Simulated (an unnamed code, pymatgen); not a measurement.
## Powder indexing, worked

Radiation: Fe Kα (mean) X-rays, λ = 1.93735 Å. One phase. It contains Cd, Cu and S. Its calculated density is 6.23 g/cm³.

Simulated with pymatgen: kinematic powder X-ray diffraction, neutral independent atoms without anomalous dispersion, Lorentz-polarisation factor of an unpolarised beam without monochromator; no thermal factor. In this Laue class inequivalent planes fall at the same angle; a line is named by one strong member, which may differ between radiations. Listed are lines of intensity 1 or more between 0° and 90°.

| 2θ (°) | I |
| --- | --- |
| 34.860 | 4.9 |
| 38.573 | 100.0 |
| 49.667 | 52.2 |
| 53.398 | 6.5 |
| 61.312 | 45.4 |
| 64.981 | 26.5 |
| 72.507 | 4.2 |
| 74.820 | 14.7 |
| 82.688 | 12.0 |
| 83.748 | 9.1 |
| 85.625 | 10.4 |

**Task.** Index the lines, give the cell and say what the absences tell of the space group.

A cell with hexagonal axes accounts for every line: 1/d² = 4(h² + hk + k²)/(3a²) + l²/c². Least squares over the listed lines gives 4/(3a²) = 0.092356 and 1/c² = 0.023905 Å⁻².

| 2θ (°) | 1/d² obs | hkl | 1/d² calc |
| --- | --- | --- | --- |
| 34.860 | 0.09562 | 002 | 0.09562 |
| 38.573 | 0.11626 | 101 | 0.11626 |
| 49.667 | 0.18798 | 102 | 0.18798 |
| 53.398 | 0.21514 | 003 | 0.21514 |
| 61.312 | 0.27707 | 110 | 0.27707 |
| 64.981 | 0.30750 | 013 | 0.30750 |
| 72.507 | 0.37269 | 112 | 0.37269 |
| 74.820 | 0.39333 | 201 | 0.39333 |
| 82.688 | 0.46504 | 022 | 0.46504 |
| 83.748 | 0.47483 | 104 | 0.47483 |
| 85.625 | 0.49221 | 113 | 0.49221 |

Cell: a = 3.7996 Å, c = 6.4678 Å; volume 80.9 Å³.

In the true structure no condition holds for general hkl: the lattice is primitive. The space group sets no further condition on zones or rows. Absences alone leave P3, P-3, P312, P321, P3m1, P31m, P-31m, P-3m1, P6, P-6, P6/m, P622, P6mm, P-6m2, P-62m and P6/mmm; intensities must choose among them.

The cell's mass is ρV/1.6605 = 304 u, which 1 × CdCu2S2 (303.63 u each) matches.

Structure used (CdCu2S2, P-3m1 (no. 164)):

```csv
site,atom,x,y,z
1a,Cd,0,0,0
2d,Cu,1/3,2/3,0.3949
2d,S,1/3,2/3,0.7515
```

A made-up structure: cell and coordinates come from a PBEsol relaxation of a made-up starting structure.

Wall times of the underlying runs (CdCu2S2), all on 4 threads of Arm Neoverse V2, shared host:

| program | run | level | atoms | k-mesh | cutoff | wall time |
| --- | --- | --- | --- | --- | --- | --- |
| pymatgen | X-ray powder pattern | – | – | – | – | 1.3 s |
| unnamed code | cell relaxation | PBEsol, spin-polarised | 5 | 8×8×4 | 420 eV | 24 s |

[Logs are printed without paths, hosts, clocks, repeated set-up lines and the standing remarks that a program may print on its own settings, such as how far it seeks lower states.]

[A formula made up here can match a known compound.]
